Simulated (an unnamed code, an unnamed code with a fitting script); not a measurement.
# Mesh, cutoff and frequencies in RPA: Diamond (Fd-3m, 2 atoms a cell), part 2 of 4

How far must mesh and response cutoff go for RPA on Diamond (Fd-3m, 2 atoms a cell)?

unnamed code; EXX+RPA on LDA, plane waves, norm-conserving pseudopotentials.

So far. Step 7 (Response cutoff, 5×5×5 mesh, cutoffs to 240 eV, 100 …): Extrapolated from these cutoffs, the correlation energy is -7.22 eV per atom (fit error 0.00); such a limit moves with the range of cutoffs. Step 8 (Bands, 5×5×5 mesh, cutoffs to 160 eV, 12 empty bands): Extrapolated from these cutoffs, the correlation energy is -7.11 eV per atom (fit error 0.02); such a limit moves with the range of cutoffs.

## (9) Bands, 5×5×5 mesh, cutoffs to 160 eV, 12 empty bands, volume +5 %

input.yaml reads:

```yaml
crystal:
  lattice:
    - [0.0, 1.8126107709, 1.8126107709]
    - [1.8126107709, 0.0, 1.8126107709]
    - [1.8126107709, 1.8126107709, 0.0]
  atoms:
    - { symbol: C, position: [0.5, 0.5, 0.5] }
    - { symbol: C, position: [0.75, 0.75, 0.75] }
kpoints:
  mp_grid: { grid: [5, 5, 5] }
hamiltonian:
  xc: lda
  pseudopotentials: { kind: nc, xc_functional: pbe }
scf:
  occupations: { method: fixed }
  lower_state_search: "off"
  convergence: { dr2_threshold: 1.0e-09 }
output:
  rpa_energy:
    ecut_chi_ladder: [96, 112, 128, 144, 160]
    long_wavelength: optical_limit
    n_empty_bands: 12
basis:
  ecutwfc: 1115.666836
  xc_grid: 3
```

The run is started by

```
$ dft run input.yaml --threads 4 --pin off --max-ram 18432MiB --backend cpu --events-out ev --progress --plain --runs-dir out
```

What it wrote:

```text
[...]
Crystal: 2 atoms, lattice volume = 11.911 Å³
Basis set: ecut = 1115.666836 eV, 965 PW (Γ), exchange–correlation on 90×90×90 points (27 copies of the dense FFT grid, shifted against one another)
Bands: 8, of which v1, the nominal top of the filled ones, is band 4 counted from 1 (3 counted from 0)
Symmetry: 48 space group operations
[...]
k-points: 10 of 125
[...]
( 0.0000,  0.2000, -0.2000)    0.98044     0.177300           0.171329   0.093924
    ( 0.0000,  0.2000,  0.4000)    1.14967     0.227342           0.218133   0.126046
    ( 0.0000,  0.0000,  0.4000)    1.20079     0.234258           0.223609   0.134580
    ( 0.0000,  0.4000,  0.4000)    1.38655     0.301219           0.284918   0.176781
  core–valence xc dropped  : E_EXX =      -296.642315 eV   E_EXX+RPA =      -310.937814 eV
  core–valence xc semilocal: E_EXX =      -317.766810 eV   E_EXX+RPA =      -332.062308 eV
[key lines of the parts left out:]
SCF converged after 8 iterations
Free energy (F): -326.992774 eV
Fermi energy:    12.462039 eV
```

The job ended after 2.1 s (4 threads of Arm Neoverse V1, shared host; peak memory 0.28 GiB).

Numbers from this step:

| Quantity | Value |
| --- | --- |
| exact exchange energy | -85.7676 eV |
| RPA correlation energy | -14.30 eV |

Extrapolated from these cutoffs, the correlation energy is -7.15 eV per atom (fit error 0.02); such a limit moves with the range of cutoffs.

## (10) Bands, 5×5×5 mesh, cutoffs to 160 eV, 15 empty bands

input.yaml, the sections that differ from step 9:

```yaml
crystal:
  lattice:
    - [0.0, 1.78337, 1.78337]
    - [1.78337, 0.0, 1.78337]
    - [1.78337, 1.78337, 0.0]
  atoms:
    - { symbol: C, position: [0.5, 0.5, 0.5] }
    - { symbol: C, position: [0.75, 0.75, 0.75] }
output:
  rpa_energy:
    ecut_chi_ladder: [96, 112, 128, 144, 160]
    long_wavelength: optical_limit
    n_empty_bands: 15
# kpoints, hamiltonian, scf, basis: as in step 9
```

What it wrote:

```text
[...]
Crystal: 2 atoms, lattice volume = 11.344 Å³
Basis set: ecut = 1115.666836 eV, 941 PW (Γ), exchange–correlation on 90×90×90 points (27 copies of the dense FFT grid, shifted against one another)
Bands: 8, of which v1, the nominal top of the filled ones, is band 4 counted from 1 (3 counted from 0)
Symmetry: 48 space group operations
[...]
k-points: 10 of 125
[...]
( 0.0000,  0.2000, -0.2000)    0.99651     0.177792           0.173951   0.094744
    ( 0.0000,  0.2000,  0.4000)    1.16852     0.227970           0.222192   0.127137
    ( 0.0000,  0.0000,  0.4000)    1.22048     0.235055           0.228960   0.135815
    ( 0.0000,  0.4000,  0.4000)    1.40928     0.302017           0.291944   0.178288
  core–valence xc dropped  : E_EXX =      -296.646251 eV   E_EXX+RPA =      -310.858716 eV
  core–valence xc semilocal: E_EXX =      -317.847543 eV   E_EXX+RPA =      -332.060009 eV
[key lines of the parts left out:]
SCF converged after 8 iterations
Free energy (F): -327.046218 eV
Fermi energy:    13.329724 eV
```

Wall time 2.2 s (4 threads); peak memory 0.28 GiB; 7 s of CPU time.

This step gave:

| Item | Value |
| --- | --- |
| exact exchange energy | -86.8771 eV |
| RPA correlation energy | -14.21 eV |

Extrapolated from these cutoffs, the correlation energy is -7.11 eV per atom (fit error 0.02); such a limit moves with the range of cutoffs.

## (11) Bands, 5×5×5 mesh, cutoffs to 160 eV, 16 empty bands, volume +5 %

input.yaml, the sections that differ from step 10:

```yaml
crystal:
  lattice:
    - [0.0, 1.8126107709, 1.8126107709]
    - [1.8126107709, 0.0, 1.8126107709]
    - [1.8126107709, 1.8126107709, 0.0]
  atoms:
    - { symbol: C, position: [0.5, 0.5, 0.5] }
    - { symbol: C, position: [0.75, 0.75, 0.75] }
output:
  rpa_energy:
    ecut_chi_ladder: [96, 112, 128, 144, 160]
    long_wavelength: optical_limit
    n_empty_bands: 16
# kpoints, hamiltonian, scf, basis: as in step 10
```

What it wrote:

```text
[...]
Crystal: 2 atoms, lattice volume = 11.911 Å³
Basis set: ecut = 1115.666836 eV, 965 PW (Γ), exchange–correlation on 90×90×90 points (27 copies of the dense FFT grid, shifted against one another)
Bands: 8, of which v1, the nominal top of the filled ones, is band 4 counted from 1 (3 counted from 0)
Symmetry: 48 space group operations
[...]
k-points: 10 of 125
[...]
( 0.0000,  0.2000, -0.2000)    0.98044     0.177300           0.173801   0.093937
    ( 0.0000,  0.2000,  0.4000)    1.14967     0.227342           0.222078   0.126067
    ( 0.0000,  0.0000,  0.4000)    1.20079     0.234258           0.228788   0.134602
    ( 0.0000,  0.4000,  0.4000)    1.38655     0.301219           0.291869   0.176820
  core–valence xc dropped  : E_EXX =      -296.642315 eV   E_EXX+RPA =      -310.922257 eV
  core–valence xc semilocal: E_EXX =      -317.766810 eV   E_EXX+RPA =      -332.046752 eV
[key lines of the parts left out:]
SCF converged after 8 iterations
Free energy (F): -326.992774 eV
Fermi energy:    12.462039 eV
```

It took 2.2 s on 4 threads; peak memory 0.28 GiB.

Numbers from this step:

- exact exchange energy: -85.7676 eV
- RPA correlation energy: -14.28 eV

Extrapolated from these cutoffs, the correlation energy is -7.14 eV per atom (fit error 0.02); such a limit moves with the range of cutoffs.

## (12) k mesh, 3×3×3 mesh, cutoffs to 160 eV, 52 empty bands

input.yaml, the sections that differ from step 11:

```yaml
crystal:
  lattice:
    - [0.0, 1.78337, 1.78337]
    - [1.78337, 0.0, 1.78337]
    - [1.78337, 1.78337, 0.0]
  atoms:
    - { symbol: C, position: [0.5, 0.5, 0.5] }
    - { symbol: C, position: [0.75, 0.75, 0.75] }
kpoints:
  mp_grid: { grid: [3, 3, 3] }
output:
  rpa_energy:
    ecut_chi_ladder: [96, 112, 128, 144, 160]
    long_wavelength: optical_limit
    n_empty_bands: 52
# hamiltonian, scf, basis: as in step 11
```

What it wrote:

```text
[...]
Crystal: 2 atoms, lattice volume = 11.344 Å³
Basis set: ecut = 1115.666836 eV, 941 PW (Γ), exchange–correlation on 90×90×90 points (27 copies of the dense FFT grid, shifted against one another)
Bands: 8, of which v1, the nominal top of the filled ones, is band 4 counted from 1 (3 counted from 0)
Symmetry: 48 space group operations
[...]
k-points: 4 of 27
[...]
E_c(E_cut→∞)            =       -14.382928 ± 0.045025 eV  (E_cut^-3/2 fit over 5 rungs)
[...]
( 0.0000,  0.0000,  0.3333)    1.01706     0.177412           0.176870   0.097254
    ( 0.0000,  0.3333,  0.3333)    1.17440     0.230220           0.229496   0.128456
    ( 0.0000,  0.3333, -0.3333)    1.66086     0.365823           0.364208   0.233513
  core–valence xc dropped  : E_EXX =      -296.081929 eV   E_EXX+RPA =      -310.464857 eV
  core–valence xc semilocal: E_EXX =      -317.321821 eV   E_EXX+RPA =      -331.704749 eV
[key lines of the parts left out:]
SCF converged after 7 iterations
Free energy (F): -326.476197 eV
Fermi energy:    13.427887 eV
```

Wall time 0.67 s (4 threads); peak memory 0.28 GiB.

This step gave:

- exact exchange energy: -87.1333 eV
- RPA correlation energy: -14.38 eV

Extrapolated from these cutoffs, the correlation energy is -7.19 eV per atom (fit error 0.02); such a limit moves with the range of cutoffs.

## (13) k mesh, 3×3×3 mesh, cutoffs to 160 eV, 54 empty bands, volume +5 %

input.yaml, the sections that differ from step 12:

```yaml
crystal:
  lattice:
    - [0.0, 1.8126107709, 1.8126107709]
    - [1.8126107709, 0.0, 1.8126107709]
    - [1.8126107709, 1.8126107709, 0.0]
  atoms:
    - { symbol: C, position: [0.5, 0.5, 0.5] }
    - { symbol: C, position: [0.75, 0.75, 0.75] }
output:
  rpa_energy:
    ecut_chi_ladder: [96, 112, 128, 144, 160]
    long_wavelength: optical_limit
    n_empty_bands: 54
# kpoints, hamiltonian, scf, basis: as in step 12
```

What it wrote:

```text
[...]
Crystal: 2 atoms, lattice volume = 11.911 Å³
Basis set: ecut = 1115.666836 eV, 965 PW (Γ), exchange–correlation on 90×90×90 points (27 copies of the dense FFT grid, shifted against one another)
Bands: 8, of which v1, the nominal top of the filled ones, is band 4 counted from 1 (3 counted from 0)
Symmetry: 48 space group operations
[...]
k-points: 4 of 27
[...]
E_c(E_cut→∞)            =       -14.460643 ± 0.037576 eV  (E_cut^-3/2 fit over 5 rungs)
[...]
( 0.0000,  0.0000,  0.3333)    1.00066     0.176761           0.176233   0.096387
    ( 0.0000,  0.3333,  0.3333)    1.15546     0.229517           0.228805   0.127368
    ( 0.0000,  0.3333, -0.3333)    1.63406     0.364683           0.363094   0.231590
  core–valence xc dropped  : E_EXX =      -296.098215 eV   E_EXX+RPA =      -310.558857 eV
  core–valence xc semilocal: E_EXX =      -317.260453 eV   E_EXX+RPA =      -331.721096 eV
[key lines of the parts left out:]
SCF converged after 7 iterations
Free energy (F): -326.439064 eV
Fermi energy:    12.559017 eV
```

Elapsed: 0.69 s, on 4 threads; peak memory 0.28 GiB.

This step gave:

* exact exchange energy: -86.0265 eV
* RPA correlation energy: -14.46 eV

Extrapolated from these cutoffs, the correlation energy is -7.23 eV per atom (fit error 0.02); such a limit moves with the range of cutoffs.

## (14) k mesh, 6×6×6 mesh, cutoffs to 160 eV, 52 empty bands

input.yaml, the sections that differ from step 13:

```yaml
crystal:
  lattice:
    - [0.0, 1.78337, 1.78337]
    - [1.78337, 0.0, 1.78337]
    - [1.78337, 1.78337, 0.0]
  atoms:
    - { symbol: C, position: [0.5, 0.5, 0.5] }
    - { symbol: C, position: [0.75, 0.75, 0.75] }
kpoints:
  mp_grid: { grid: [6, 6, 6] }
output:
  rpa_energy:
    ecut_chi_ladder: [96, 112, 128, 144, 160]
    long_wavelength: optical_limit
    n_empty_bands: 52
# hamiltonian, scf, basis: as in step 13
```

What it wrote:

```text
[...]
Crystal: 2 atoms, lattice volume = 11.344 Å³
Basis set: ecut = 1115.666836 eV, 941 PW (Γ), exchange–correlation on 90×90×90 points (27 copies of the dense FFT grid, shifted against one another)
Bands: 8, of which v1, the nominal top of the filled ones, is band 4 counted from 1 (3 counted from 0)
Symmetry: 48 space group operations
[...]
k-points: 16 of 216
[...]
( 0.0000,  0.1667, -0.1667)    0.83043     0.133011           0.132660   0.067362
    ( 0.0000,  0.1667,  0.3333)    0.97376     0.172833           0.172344   0.091010
    ( 0.0000,  0.0000,  0.3333)    1.01706     0.179785           0.179243   0.097742
    ( 0.0000,  0.3333,  0.3333)    1.17440     0.233088           0.232364   0.129003
  core–valence xc dropped  : E_EXX =      -296.666716 eV   E_EXX+RPA =      -310.865135 eV
  core–valence xc semilocal: E_EXX =      -317.865229 eV   E_EXX+RPA =      -332.063648 eV
[key lines of the parts left out:]
SCF converged after 8 iterations
Free energy (F): -327.072709 eV
Fermi energy:    13.322258 eV
```

Run time: 6.6 s. Hardware: 4 threads; peak memory 0.3 GiB; 23 s of CPU time.

This step gave:

```yaml
exact_exchange_energy: -86.8522 eV
rpa_correlation_energy: -14.20 eV
```

Extrapolated from these cutoffs, the correlation energy is -7.10 eV per atom (fit error 0.02); such a limit moves with the range of cutoffs.

## (15) k mesh, 6×6×6 mesh, cutoffs to 160 eV, 54 empty bands, volume +5 %

input.yaml, the sections that differ from step 14:

```yaml
crystal:
  lattice:
    - [0.0, 1.8126107709, 1.8126107709]
    - [1.8126107709, 0.0, 1.8126107709]
    - [1.8126107709, 1.8126107709, 0.0]
  atoms:
    - { symbol: C, position: [0.5, 0.5, 0.5] }
    - { symbol: C, position: [0.75, 0.75, 0.75] }
output:
  rpa_energy:
    ecut_chi_ladder: [96, 112, 128, 144, 160]
    long_wavelength: optical_limit
    n_empty_bands: 54
# kpoints, hamiltonian, scf, basis: as in step 14
```

What it wrote:

```text
[...]
Crystal: 2 atoms, lattice volume = 11.911 Å³
Basis set: ecut = 1115.666836 eV, 965 PW (Γ), exchange–correlation on 90×90×90 points (27 copies of the dense FFT grid, shifted against one another)
Bands: 8, of which v1, the nominal top of the filled ones, is band 4 counted from 1 (3 counted from 0)
Symmetry: 48 space group operations
[...]
k-points: 16 of 216
[...]
( 0.0000,  0.1667, -0.1667)    0.81703     0.132660           0.132321   0.066746
    ( 0.0000,  0.1667,  0.3333)    0.95805     0.172374           0.171902   0.090215
    ( 0.0000,  0.0000,  0.3333)    1.00066     0.179211           0.178689   0.096883
    ( 0.0000,  0.3333,  0.3333)    1.15546     0.232491           0.231793   0.127926
  core–valence xc dropped  : E_EXX =      -296.661853 eV   E_EXX+RPA =      -310.927474 eV
  core–valence xc semilocal: E_EXX =      -317.783628 eV   E_EXX+RPA =      -332.049249 eV
[key lines of the parts left out:]
SCF converged after 8 iterations
Free energy (F): -327.018593 eV
Fermi energy:    12.454656 eV
```

Wall time 7 s (4 threads); peak memory 0.3 GiB.

Numbers from this step:

- exact exchange energy: -85.7425 eV
- RPA correlation energy: -14.27 eV

Extrapolated from these cutoffs, the correlation energy is -7.13 eV per atom (fit error 0.02); such a limit moves with the range of cutoffs.

## (16) Long-wave term, 5×5×5 mesh, cutoffs to 160 eV, 52 empty bands

input.yaml, the sections that differ from step 15:

```yaml
crystal:
  lattice:
    - [0.0, 1.78337, 1.78337]
    - [1.78337, 0.0, 1.78337]
    - [1.78337, 1.78337, 0.0]
  atoms:
    - { symbol: C, position: [0.5, 0.5, 0.5] }
    - { symbol: C, position: [0.75, 0.75, 0.75] }
kpoints:
  mp_grid: { grid: [5, 5, 5] }
output:
  rpa_energy:
    ecut_chi_ladder: [96, 112, 128, 144, 160]
    long_wavelength: neglected
    n_empty_bands: 52
# hamiltonian, scf, basis: as in step 15
```

What it wrote:

```text
[...]
Crystal: 2 atoms, lattice volume = 11.344 Å³
Basis set: ecut = 1115.666836 eV, 941 PW (Γ), exchange–correlation on 90×90×90 points (27 copies of the dense FFT grid, shifted against one another)
Bands: 8, of which v1, the nominal top of the filled ones, is band 4 counted from 1 (3 counted from 0)
Symmetry: 48 space group operations
[...]
k-points: 10 of 125
[...]
( 0.0000,  0.4000,  0.4000)    1.40928     0.302017           0.300931   0.178327
  core–valence xc dropped  : E_EXX =      -296.768114 eV   E_EXX+RPA =      -310.896392 eV
  core–valence xc semilocal: E_EXX =      -317.969406 eV   E_EXX+RPA =      -332.097684 eV
  What `neglected` leaves out at Γ, estimated from the transfers near it (neglected_term; without a bound, in no energy above): E_x +0.118489 eV, E_c -0.047855 eV
    E_EXX+RPA with both: -310.825758 eV (core–valence xc dropped), -332.027050 eV (semilocal)
[key lines of the parts left out:]
SCF converged after 8 iterations
Free energy (F): -327.046218 eV
Fermi energy:    13.329724 eV
```

Run time: 2.9 s. Hardware: 4 threads; peak memory 0.29 GiB.

Numbers from this step:

- exact exchange energy: -86.9989 eV
- RPA correlation energy: -14.13 eV

Extrapolated from these cutoffs, the correlation energy is -7.06 eV per atom (fit error 0.02); such a limit moves with the range of cutoffs.

## (17) Long-wave term, 5×5×5 mesh, cutoffs to 160 eV, 54 empty bands, volume +5 %

input.yaml, the sections that differ from step 16:

```yaml
crystal:
  lattice:
    - [0.0, 1.8126107709, 1.8126107709]
    - [1.8126107709, 0.0, 1.8126107709]
    - [1.8126107709, 1.8126107709, 0.0]
  atoms:
    - { symbol: C, position: [0.5, 0.5, 0.5] }
    - { symbol: C, position: [0.75, 0.75, 0.75] }
output:
  rpa_energy:
    ecut_chi_ladder: [96, 112, 128, 144, 160]
    long_wavelength: neglected
    n_empty_bands: 54
# kpoints, hamiltonian, scf, basis: as in step 16
```

What it wrote:

```text
[...]
Crystal: 2 atoms, lattice volume = 11.911 Å³
Basis set: ecut = 1115.666836 eV, 965 PW (Γ), exchange–correlation on 90×90×90 points (27 copies of the dense FFT grid, shifted against one another)
Bands: 8, of which v1, the nominal top of the filled ones, is band 4 counted from 1 (3 counted from 0)
Symmetry: 48 space group operations
[...]
k-points: 10 of 125
[...]
( 0.0000,  0.2000, -0.2000)    0.98044     0.177300           0.176805   0.093953
    ( 0.0000,  0.2000,  0.4000)    1.14967     0.227342           0.226647   0.126088
    ( 0.0000,  0.0000,  0.4000)    1.20079     0.234258           0.233484   0.134621
    ( 0.0000,  0.4000,  0.4000)    1.38655     0.301219           0.300176   0.176858
  core–valence xc dropped  : E_EXX =      -296.761935 eV   E_EXX+RPA =      -310.956392 eV
  core–valence xc semilocal: E_EXX =      -317.886429 eV   E_EXX+RPA =      -332.080887 eV
[...]
[key lines of the parts left out:]
SCF converged after 8 iterations
Free energy (F): -326.992774 eV
Fermi energy:    12.462039 eV
```

Elapsed: 3 s, on 4 threads; peak memory 0.29 GiB.

Numbers from this step:

| Item | Value |
| --- | --- |
| exact exchange energy | -85.8872 eV |
| RPA correlation energy | -14.19 eV |

Extrapolated from these cutoffs, the correlation energy is -7.10 eV per atom (fit error 0.02); such a limit moves with the range of cutoffs.

## (18) Response cutoff, 5×5×5 mesh, cutoffs to 340 eV, 161 empty bands

input.yaml, the sections that differ from step 17:

```yaml
crystal:
  lattice:
    - [0.0, 1.78337, 1.78337]
    - [1.78337, 0.0, 1.78337]
    - [1.78337, 1.78337, 0.0]
  atoms:
    - { symbol: C, position: [0.5, 0.5, 0.5] }
    - { symbol: C, position: [0.75, 0.75, 0.75] }
output:
  rpa_energy:
    ecut_chi_ladder: [204, 238, 272, 306, 340]
    long_wavelength: optical_limit
    n_empty_bands: 161
# kpoints, hamiltonian, scf, basis: as in step 17
```

What it wrote:

```text
[...]
Crystal: 2 atoms, lattice volume = 11.344 Å³
Basis set: ecut = 1115.666836 eV, 941 PW (Γ), exchange–correlation on 90×90×90 points (27 copies of the dense FFT grid, shifted against one another)
Bands: 8, of which v1, the nominal top of the filled ones, is band 4 counted from 1 (3 counted from 0)
Symmetry: 48 space group operations
[...]
k-points: 10 of 125
[...]
( 0.0000,  0.2000, -0.2000)    0.99651     0.177792           0.177721   0.094667
    ( 0.0000,  0.2000,  0.4000)    1.16852     0.227970           0.227871   0.127035
    ( 0.0000,  0.0000,  0.4000)    1.22048     0.235055           0.234948   0.135673
    ( 0.0000,  0.4000,  0.4000)    1.40928     0.302017           0.301868   0.178202
  core–valence xc dropped  : E_EXX =      -296.646251 eV   E_EXX+RPA =      -311.070738 eV
  core–valence xc semilocal: E_EXX =      -317.847543 eV   E_EXX+RPA =      -332.272031 eV
[key lines of the parts left out:]
SCF converged after 8 iterations
Free energy (F): -327.046218 eV
Fermi energy:    13.329724 eV
```

Elapsed: 9.4 s, on 4 threads; peak memory 0.4 GiB; 34 s of CPU time.

This step gave:

| Property | Result |
| --- | --- |
| exact exchange energy | -86.8771 eV |
| RPA correlation energy | -14.42 eV |

Extrapolated from these cutoffs, the correlation energy is -7.21 eV per atom (fit error 0.00); such a limit moves with the range of cutoffs.

[end of part 2 of 4]

[Paths, hosts, dates, memory and timing lines, banners, echoed tables and standing remarks are left out of the program output.]

[Logs are printed without paths, hosts, clocks, repeated set-up lines and the standing remarks that a program may print on its own settings, such as how far it seeks lower states.]

[Runs of the session that timed out or met a known fault of the program may be left out.]

[Hosts, paths, dates, database ids (printed as entryN), source tags and the programs' standing remarks are cut or masked in the printed files.]
